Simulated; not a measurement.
# Electron–phonon scattering in CuPd in the L11 ordering, part 3 of 5

Aim: how strongly do electrons couple to phonons in CuPd in the L11 ordering, and what resistivity does that give?

DFT PBEsol, scalar-relativistic, plane waves, PAW.

So far. Step 3 (Relaxing tightly for phonons): The largest force is now zero by symmetry and the largest stress component 0.0027 GPa, small enough for phonons. Step 4 (Phonons by linear response: q 2×2×2, k 8×8×8): Among the solved wavevectors the lowest mode, translations apart, is 70 cm⁻¹, so these are real on this k mesh. The relaxed cell has a = 2.678, c = 12.658 Å (conventional setting).

The structure was built from a prototype and need not be the compound's stable phase.

**5. Coupling and resistivity: q 2×2×2, k 8×8×8, scattering 12×12×12**

A first run on coarse meshes.

The input, input.yaml:

```yaml
crystal:
  lattice:
    - [3.6984361879, 1.8048797508, 1.8048797508]
    - [1.8048797508, 3.6984361879, 1.8048797508]
    - [1.8048797508, 1.8048797508, 3.6984361879]
  atoms:
    - { symbol: Cu, position: [0.0, 0.0, 0.0] }
    - { symbol: Pd, position: [0.5, 0.5, 0.5] }
kpoints:
  mp_grid: { grid: [8, 8, 8] }
hamiltonian:
  xc: pbesol
scf:
  occupations: { method: methfessel_paxton, width: 0.2 }
output:
  eigenvalues: true
phonons:
  method: dfpt
  qmesh: [2, 2, 2]
  temperatures: { t_max: 1000, t_step: 50 }
  qpath:
    path:
      - [[0.0, 0.0, 0.0], [0.5, 0.5, 0.5], [0.81095566, 0.18904434, 0.5]]
      - [[0.5, -0.18904434, 0.18904434], [0.5, 0.0, 0.0], [0.0, 0.0, 0.0], [0.34452217, -0.34452217, 0.0]]
      - [[0.65547783, 0.0, 0.34452217], [0.5, 0.0, 0.5], [0.0, 0.0, 0.0]]
    npoints: 10
  electrical_resistivity:
    mesh: [12, 12, 12]
    temperatures: [20.0, 50.0, 77.0, 100.0, 150.0, 200.0, 300.0, 400.0, 600.0, 800.0]
  electron_occupations: "off"
```

Started as:

```bash
$ dft run input.yaml --threads 4 --pin off --max-ram 8192MiB --backend cpu --events-out ev --progress --plain --runs-dir out
```

Numbers of over 12 decimals in the logs are rounded to 6 here.

The program printed:

```text
[...]
Crystal: 2 atoms, lattice volume = 26.204 Å³
Basis set: ecut = 420 eV, 525 PW (Γ), exchange–correlation on 64×64×64 points (8 copies of the dense FFT grid, shifted against one another)
Bands: 23, of which v1, the nominal top of the filled ones, is band 19 counted from 1 (18 counted from 0)
Symmetry: 12 space group operations
k-points: 65 of 512
[...]
SCF iter   1: F=—  HF=-13495.578939 eV  |F-HF|=—  |Δ(HF+E_count)|=         —  Δρ=1.61e-2  dr2=7.02e-2  ethr=1.77e-3  ⟨swp⟩=5.0  Hψ=6026  notcnv=0
[...]
SCF iter  11: F=-13495.564356 eV  HF=-13495.564356 eV  |F-HF|=0.00e0  |Δ(HF+E_count)|=  5.46e-12  S|Δr|=    0.00e0  Δρ=6.82e-8  dr2=9.12e-13  ethr=1.00e-12  ⟨swp⟩=5.8  Hψ=5768  notcnv=0
SCF 1 converged in 11 iterations: F = -13495.564356 eV  dr2 = 9.12e-13
[...]
SCF iter   1: F=—  HF=-13495.578939 eV  |F-HF|=—  |Δ(HF+E_count)|=         —  Δρ=1.61e-2  dr2=7.02e-2  ethr=1.77e-3  ⟨swp⟩=5.0  Hψ=6026  notcnv=0
[...]
SCF iter  11: F=-13495.564356 eV  HF=-13495.564356 eV  |F-HF|=1.82e-12  |Δ(HF+E_count)|=  5.46e-12  S|Δr|=    0.00e0  Δρ=6.80e-8  dr2=9.08e-13  ethr=1.00e-12  ⟨swp⟩=2.0  Hψ=2970  notcnv=0
SCF 2 converged in 11 iterations: F = -13495.564356 eV  dr2 = 9.08e-13
[...]
SCF converged after 11 iterations
[...]
Free energy (F): -13495.564356 eV
[...]
Internal energy: -13495.562549 eV  (E = F + TS)
E sigma→0 (E₀):  -13495.563905 eV
Entropy (-TS):   -0.001807 eV (-0.903 meV/atom)
Fermi energy:    18.384663 eV
[...]
--- Band table (eV; the first three rows and the last of 65) ---
  k-point 0: bands = [... 15 lower, 16.9672, 16.9672, 18.0839, 18.0839, 18.9448, 24.9788, 35.7310, 38.2716]
  k-point 1: bands = [... 15 lower, 16.7541, 16.9018, 17.0312, 17.9638, 20.6523, 25.1864, 34.6301, 36.5178]
  k-point 2: bands = [... 15 lower, 16.5146, 16.9149, 17.3585, 17.6767, 22.6026, 26.1542, 29.8983, 34.5803]
  k-point 64: bands = [... 15 lower, 16.2753, 16.8416, 16.8416, 17.4545, 17.4545, 31.8710, 34.4218, 36.2695]
[...]
ASR residual: 2.569e-5 → 0.000e0 eV/Å²; symmetrization residual: 1.606e-7 eV/Å²
  ASR residual per site (eV/Å²): 2.97e-6 2.57e-5
  Γ frequencies (cm⁻¹): 0.00 0.00 0.00 113.73 113.73 253.09
--- Phonons (arbitrary-q DFPT): 4 irreducible q on the 2×2×2 mesh ---
[...]
interpolated dispersion: 73 rows × 6 modes
[...]
--- Electrical resistivity: potentials and phonons of a 2×2×2 supercell ---
  scattering by harmonic phonons alone, with no dipole-dipole term; scattering by other electrons, impurities, surfaces and spin disorder is left out, and so is spin–orbit coupling
  the resistivity is that of a variational response, whose dependence on the energy is improved iteratively
  at the Fermi level of each mesh (of a tensor a third of its trace):
           mesh   spin    states/(eV spin)  plasma energy (eV)         λ      λ_tr    ħω_log (meV)
       12×12×12                     0.4291              6.4950    0.1190    0.1139          17.616
          6×6×6                     0.3116              5.8103    0.0891    0.0990          17.860
          3×3×3                     0.7746              6.3006    0.2434    0.3963          18.467
  resistivity on the deck's mesh, µΩ·cm:
     T (K)       trace/3  mesh converged            xx            yy            zz    lowest order   relaxation time
     20.00     2.4329e-3              no     2.4329e-3     2.4329e-3     2.4329e-3       5.8283e-3         2.8896e-3
     50.00     1.1280e-1              no     1.1280e-1     1.1280e-1     1.1280e-1       1.6342e-1         1.1638e-1
     77.00     3.5999e-1              no     3.5999e-1     3.5999e-1     3.5999e-1       4.5100e-1         3.6513e-1
    100.00     6.1807e-1              no     6.1807e-1     6.1807e-1     6.1807e-1       7.3091e-1         6.2466e-1
    150.00      1.1915e0              no      1.1915e0      1.1915e0      1.1915e0        1.3452e0          1.2033e0
    200.00      1.7386e0              no      1.7386e0      1.7386e0      1.7386e0        1.9396e0          1.7569e0
    300.00      2.7808e0              no      2.7808e0      2.7808e0      2.7808e0        3.0933e0          2.8130e0
    400.00      3.8049e0              no      3.8049e0      3.8049e0      3.8049e0        4.2453e0          3.8513e0
    600.00      5.8612e0              no      5.8612e0      5.8612e0      5.8612e0        6.6009e0          5.9396e0
    800.00      7.8998e0              no      7.8998e0      7.8998e0      7.8998e0        9.0049e0          8.0161e0
  mean free path at 20 K (of a tensor a third of its trace): 53281 nm by what each carries, 37832 by the Fermi surface alone
[...]
Hall coefficient in a weak field at 77 K (a third of the trace): (none: it, or that of a finer mesh, parts from a neighbouring mesh's by over half of the finer one's) (as a tensor it moves by 53.4 % between the two finest meshes); by each state's relaxation time: -6.237e-11 m³/C; by a constant relaxation time: -9.026e-11 m³/C
[...]
the resistivity times a path that all electrons share, by the Fermi surface of the deck's mesh alone (a third of the trace): 9.279e-16 Ω·m²
  not converged in the mesh (λ; λ_tr; the resistivity at 20 K by 7.60 %; the resistivity at 50 K by 15.60 %; the resistivity at 77 K by 17.31 %; the resistivity at 100 K by 18.60 %; the resistivity at 150 K by 20.09 %; the resistivity at 200 K by 21.09 %; the resistivity at 300 K by 24.10 %; the resistivity at 400 K by 27.97 %; the resistivity at 600 K by 34.63 %; the resistivity at 800 K by 39.13 %): between neighbo [...]
  vibrations of 8 cells: unjudged by the run; compare a larger repeat
  the changes of the potential over all sites missed a rigid shift's by 0.00 % (the site terms' by 0.05 %)
  between the force constants' wavevectors the phonons are obtained by Fourier interpolation alone: phonons.electron_occupations is off
```

Elapsed: 2.1 min, on 4 threads of Arm Neoverse V2, shared host; peak memory 0.97 GiB.

Numbers from this step:

```yaml
resistivity_at_300_k: 2.781 μΩ cm, mean of the axes
coupling_constant_lambda: 0.119
density_of_states_at_the_fermi_level: 0.4291 states/eV a spin and cell
log_mean_phonon_energy_omega_log: 17.62 meV
transport_coupling_constant_lambda_tr: 0.1139, 0.1139, 0.1139 (xx, yy, zz)
drude_plasma_energy: 6.495, 6.495, 6.495 eV (xx, yy, zz)
resistivity_times_mean_free_path: 9.279, 9.279, 9.279 × 10⁻¹⁶ Ω m² (xx, yy, zz)
second_moment_phonon_energy_omega: 19.99 meV, from the broadened α²F curve
coupling_lambda_by_branch: 0.0235, 0.0162, 0.0216, 0.0231, 0.0221, 0.0125 (branches by rank of frequency)
```

The Eliashberg function α²F has structure finer than the step of the table below, so its rows give means over 1 meV, whole bins alone (the curve runs from 0.128 to 32.5 meV). Peaks (meV: height): α²F 12.4: 0.0503, 21.8: 0.116, 25.9: 0.0926, 29.5: 0.0694; α²F tr 12.4: 0.0602, 21.8: 0.101, 25.9: 0.0938, 29.5: 0.0703.

The Eliashberg function α²F by phonon energy; means over each step:

```
phonon energy (meV)      α²F   α²F tr
                  1        0        0
                  2   4.6e-5   3.8e-6
                  3   2.3e-4   1.1e-4
                  4   8.3e-4   3.7e-4
                  5  0.00172   8.1e-4
                  6  0.00287  0.00145
                  7  0.00495  0.00294
                  8  0.00745  0.00526
                  9   0.0110  0.00861
                 10   0.0170   0.0157
                 11   0.0300   0.0330
                 12   0.0439   0.0516
                 13   0.0427   0.0491
                 14   0.0322   0.0333
                 15   0.0328   0.0313
                 16   0.0346   0.0321
                 17   0.0388   0.0362
                 18   0.0430   0.0411
                 19   0.0510   0.0490
                 20   0.0699   0.0637
                 21    0.106   0.0954
                 22   0.0996   0.0887
                 23   0.0715   0.0650
                 24   0.0430   0.0418
                 25   0.0390   0.0421
                 26   0.0734   0.0732
                 27   0.0403   0.0357
                 28   0.0201   0.0197
                 29   0.0578   0.0585
                 30   0.0595   0.0575
                 31   0.0382   0.0355
                 32   0.0128   0.0109
```

The crystal's axes do not lie along x, y and z, so these columns mix them; the principal values at 300 K are 2.57, 2.88 and 2.88 μΩ cm. Resistivity, by row:

```
T (K)  ρ_xx (μΩ cm)      ρ_yy      ρ_zz  ρ by Ziman's lowest order, mean  ρ by relaxation times, mean  within 2 % of the coarser mesh
   20      0.002433  0.002433  0.002433                         0.005828                      0.00289                              no
   50        0.1128    0.1128    0.1128                           0.1634                       0.1164                              no
   77          0.36      0.36      0.36                            0.451                       0.3651                              no
  100        0.6181    0.6181    0.6181                           0.7309                       0.6247                              no
  150         1.191     1.191     1.191                            1.345                        1.203                              no
  200         1.739     1.739     1.739                             1.94                        1.757                              no
  300         2.781     2.781     2.781                            3.093                        2.813                              no
  400         3.805     3.805     3.805                            4.245                        3.851                              no
  600         5.861     5.861     5.861                            6.601                         5.94                              no
  800           7.9       7.9       7.9                            9.005                        8.016                              no
```

The crystal's axes are tilted against x, y and z, so components by x, y and z mix them. By its own test the run is not converged in the mesh. λ = 0.119 and 2.78 μΩ cm at 300 K. The run's own test puts 24 % between its two finest meshes on the component of the resistivity at 300 K that moves most, so it is not converged. By the run's own test λ moves by 25 % between its two finest scattering meshes.

(Part 3 of 5 ends here.)

[Logs are printed without paths, hosts, clocks, repeated set-up lines and the standing remarks that a program may print on its own settings, such as how far it seeks lower states.]

[Hosts, paths, dates, database ids (printed as entryN), source tags and the programs' standing remarks are cut or masked in the printed files.]
